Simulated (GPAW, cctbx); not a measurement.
## Bonding in GeI2 as X-rays see it

Aim: compute the bonding part of the density of GeI2, find which reflections carry it, and see how it biases an ordinary refinement.

The structure was built from the CdI2 structure type, with a starting volume within about 10 % of a database entry's, and then relaxed; it need not be the stable form. All numbers below are calculated.

### 1. Relax the structure

The density hangs on the geometry, so cell and atoms are relaxed first, with the symmetry held. The cutoff is set higher than for the density because stress converges slowly with plane waves.

Settings: GPAW 26.7.0, PBE, 570 eV, 4×4×2 k-points (along the axes of the calculation cell), Fermi–Dirac width 0.05 eV, BFGS to 0.03 eV/Å.

```text
cell
1.0
     4.325926960    0.000000000    0.000000000
    -2.162963480    3.746362642    0.000000000
     0.000000000    0.000000000    6.889039817
Ge I
1 2
Direct
0.000000000 0.000000000 0.000000000
0.333333333 0.666666667 0.250000000
0.666666667 0.333333333 0.750000000
```

```console
$ OMP_NUM_THREADS=1 gpaw python run.py > gpaw.log
```

```text
BFGS:    0       -8.531949        0.168296
BFGS:    1       -8.532379        0.162772
BFGS:    2       -8.541441        0.167184
BFGS:    3       -8.542464        0.155215
...
BFGS:    8       -8.555162        0.047426
BFGS:    9       -8.555846        0.036922
BFGS:   10       -8.556630        0.018975
cell  4.2880 4.2880 7.8074  90.00 90.00 120.00
volume 124.320 A^3, largest force 0.013 eV/A, largest stress 0.07 GPa
```

The cell moved far, while the k-mesh and basis were chosen for the start, so the final shape may be somewhat biased.

After 10 steps the volume has changed by +11.4 % and the energy by -0.025 eV; the largest stress left is 0.07 GPa. It took 2.6 min on 1 core of Intel(R) Xeon(R) Processor @ 2.80GHz (Skylake/Cascade Lake) (shared host), peak memory 0.23 GiB.

Relaxed structure: P-3m1 (no. 164), a = 4.2880 Å, b = 4.2880 Å, c = 7.8074 Å, α = 90.00°, β = 90.00°, γ = 120.00°.

| atom | mult. | x | y | z |
| --- | --- | --- | --- | --- |
| I1 | 2 | 1/3 | 2/3 | 0.2246 |
| Ge1 | 1 | 0 | 0 | 0 |

### 2. The all-electron density

X-rays see the whole electron density, so the PAW density is rebuilt with its core regions. Subtracting spherical free atoms from the same code cancels the cores and leaves the deformation density Δρ, the part due to bonding.

Settings: PBE, 450 eV, 5×5×3 k-points (along the axes of the calculation cell), Fermi–Dirac width 0.05 eV; primitive cell of 3 atoms.

```console
$ OMP_NUM_THREADS=1 gpaw python run.py > gpaw.log
```

```text
|iter:   1|       0s |   -8.630543 | -0.87 |       |
|iter:   2|       2s |   -8.609436 | -2.79 | -1.32 |
|iter:   3|       3s |   -8.555802 | -2.83 | -1.37 |
...
|iter:   6|       7s |   -8.557451c| -5.49 | -2.94 |
|iter:   7|       9s |   -8.557455c| -6.62 | -3.47 |
|iter:   8|      10s |   -8.557455c| -7.74c| -4.12c|
```

```text
grid (42, 42, 80)  electrons 138.000  moved by bonding 0.341 e
deformation density beyond 0.5 A of the nuclei: max 0.045, min -0.037 e/A^3
atom        x       y       z   Voronoi charge  moment
I 1    0.3333  0.6667  0.2246     -0.090       0.00
I 2    0.6667  0.3333  0.7754     -0.090       0.00
Ge3    0.0000  0.0000  0.0000      0.181       0.00
mean inner potential of superposed free atoms 11.213 V
total magnetic moment 0.000 muB
```

Deformation density in a plane through the shortest contact of the I atom at the origin, in 0.01 e/Å³ (clipped at ±99); x from -1.6 to 4.6 Å, y from 2.4 down to -2.4 Å:

```text
  2   0  -2  -1   0  -2  -2   1   2   1  -2  -2  -1   0   0   0
  0  -1  -2   0   0  -1  -1   0   1   1   2   3   3   1   0   0
  0   0   1   3   3   2   0   0   0   1   3   4   3   1   0   0
  0   0   1   3   4   3   1   0   0  -1   0   2   1  -1  -1   0
  0   0   1   1   0  -1   1   1   0  -2  -2  -1  -2  -2  -1   1
  0   0   0  -1   .  -3   1   3   2  -1  -1   .   0  -2   1   3
  0   0   1   .   .   0   1   4   3   0   0   .   .  -1   2   4
  0   0   2   0   .  -1   2   3   1  -1  -1   .   0  -2   1   3
  0   0   1   1   1   0   1   1   0  -2  -2  -1  -1  -2  -1   1
  0   0   0   0   0   0   0   0   0  -1   0   2   1  -1  -1   0
  0   0   0   0   0   0   0   0   0   1   3   4   3   1   0   0
  0   0   0   0   0   0   0   0   0   1   2   3   2   1   1   0
  0   0   0   0   0   0   0   0   0   0   0  -2  -3   0   2   1
```

Atoms in or within 0.15 Å of the plane: I (0.0, 0.0), Ge (3.0, 0.0) Å. Dots mark points within about 0.45 Å of a nucleus; large values next to them are atomic features.

I gains most (-0.09 e) and Ge loses most (+0.18 e), as electronegativity suggests. Such charges fall far short of formal ones, since overlapping free atoms already put density on their neighbours. Along the shortest contact from the I atom at the map's origin, I–Ge at 3.03 Å, Δρ is +0.04 e/Å³ at the midpoint and highest, +0.04, 1.35 Å from I (points within 0.5 Å of a nucleus left out): little piles up between the atoms. Point values carry grid noise of about 0.01 e/Å³. The run needed 8 iterations, 18 s.

### 3. From the density to structure factors

The Fourier components of Δρ, added to those of the free atoms, give the static X-ray structure factors; the Mott–Bethe relation turns them into the Fourier components V of the potential that fast electrons feel.

```text
static structure factors of the conventional cell: F in electrons, V (Mott-Bethe) in volts
   h  k  l      d  |F| table  |F| free   |F| DFT   change   |V| free  |V| DFT  change %
   0  0  1  7.8074    47.141    47.136    47.119   -0.017     3.797    3.835      1.0
   0  0  2  3.9037    61.315    61.336    61.466    0.130     4.114    4.041     -1.8
   1  0  0  3.7135    18.656    18.655    18.754    0.098     1.192    1.142     -4.2
   1  0  1  3.3535    58.003    58.023    58.161    0.139     3.742    3.684     -1.5
   1  0 -1  3.3535    98.530    98.595    98.619    0.024     6.479    6.469     -0.2
   1  0  2  2.6906    43.681    43.706    43.633   -0.074     2.629    2.649      0.7
   1  0 -2  2.6906    90.654    90.711    90.738    0.027     5.442    5.435     -0.1
   0  0  3  2.6025    13.588    13.607    13.720    0.113     0.792    0.764     -3.6
   1  1  0  2.1440   104.968   104.987   104.904   -0.084     5.595    5.609      0.3
   1  0  3  2.1312   104.673   104.690   104.614   -0.076     5.560    5.573      0.2
   1  0 -3  2.1312    19.002    19.069    19.040   -0.030     1.012    1.017      0.5
   1  1  1  2.0675    36.713    36.677    36.621   -0.056     1.915    1.923      0.5
   0  0  4  1.9519    86.241    86.218    86.129   -0.090     4.348    4.360      0.3
   1  1  2  1.8792    49.740    49.841    49.797   -0.044     2.450    2.456      0.2
```

The largest X-ray change is +0.14 e on 101, 0.2 % of |F|. For electrons V goes as (Z − F)/g², so a change of F counts against Z − F, which is small at low angle and wherever the atoms' terms cancel: |V| of 100 moves by -4.2 % (1.19 to 1.14 V) against +0.5 % in |F|. The last three rows still change by up to 0.09 e; the table stops while the angles are still low. The tabulated Hartree–Fock atoms differ from the free DFT atoms by up to 0.10 e, so the choice of reference atom matters too.

### 4. Convergence

Cutoff and k-mesh: one is changed at a time, to find what the result needs.

```
         run  ΔF 101 (e)  ΔF 002 (e)  ΔF 003 (e)  q(I) (e)  moved (e)   time
450 eV 5×5×3      +0.139      +0.130      +0.113    -0.090      0.341   18 s
250 eV 5×5×3      +0.139      +0.129      +0.113    -0.090      0.339  8.7 s
350 eV 5×5×3      +0.139      +0.130      +0.113    -0.090      0.340   10 s
750 eV 5×5×3      +0.138      +0.129      +0.112    -0.090      0.341   22 s
450 eV 2×2×1      +0.178      +0.090      +0.108    -0.100      0.381  7.7 s
450 eV 3×3×2      +0.136      +0.128      +0.102    -0.090      0.343  9.9 s
```

Within 0.01 e of the base on all three: 250 eV 5×5×3, 350 eV 5×5×3 and 750 eV 5×5×3. The largest error, 0.040 e, comes with 450 eV 2×2×1. The moved charge is off by up to 12 % among these runs. Times are from shared hosts.

### 5. Refining ordinary atoms against data with bonding

Routine crystallography fits spherical atoms. To see the bias, intensities are simulated from tabulated atoms plus the DFT change ΔF, so that bonding alone can misfit (5758 reflections of the full sphere, merged to the counts below, to 0.45 Å, 1 % proportional noise plus counting noise, assumed isotropic U as listed, Δρ smeared by the mean U) and refined with cctbx over different ranges.

| range | data | R1 | GooF | U I1 (true 0.0069) | U Ge1 (true 0.0084) | largest shift (Å) | Δρ max, min (e/Å³) |
| --- | --- | --- | --- | --- | --- | --- | --- |
| all data | 601 | 0.0033 | 0.93 | 0.0069 | 0.0084 | 0.0000 | 0.24, -0.25 |
| low resolution, d > 0.84 | 109 | 0.0023 | 0.92 | 0.0069 | 0.0083 | 0.0000 | 0.07, -0.10 |
| high order, d < 0.75 | 455 | 0.0038 | 0.93 | 0.0069 | 0.0084 | 0.0000 | 0.29, -0.22 |
| occupancies free, d > 0.7 | 178 | 0.0025 | 0.97 | 0.0069 | 0.0084 | 0.0000 | 0.11, -0.14 |

With all data GooF is 0.93, so at this noise the bonding hardly shows; the top residual peak lies 0.94 Å from Ge and 2.60 Å from I. No U is off by more than 3 s.u. at low resolution. With I1 held at 1 and the scale free, the other occupancies refine to Ge1 1.001(0.001), within three s.u. of full.

### 6. Answer

Bonding moves 0.34 e in the primitive cell of GeI2 and changes the structure factors of the conventional cell in the table above by at most 0.14 e (101, 0.2 %), and among reflections above 2 % of the strongest by up to 0.8 % (003). The shortest bond, I–Ge, has Δρ = +0.04 e/Å³ at its midpoint. Within 0.01 e of the base on all three: 250 eV 5×5×3, 350 eV 5×5×3 and 750 eV 5×5×3. The largest error, 0.040 e, comes with 450 eV 2×2×1. The moved charge is off by up to 12 % among these runs. With all data GooF is 0.93, so at this noise the bonding hardly shows. Limits: static density, frozen cores, no spin–orbit coupling.

[Outputs are excerpts: Python notices, other lines and further rows are left out; steps that failed or that the build refused (PBEsol, TPSS) are not shown.]

[Logs are printed without paths, hosts, clocks, repeated set-up lines and the standing remarks that a program may print on its own settings, such as how far it seeks lower states.]
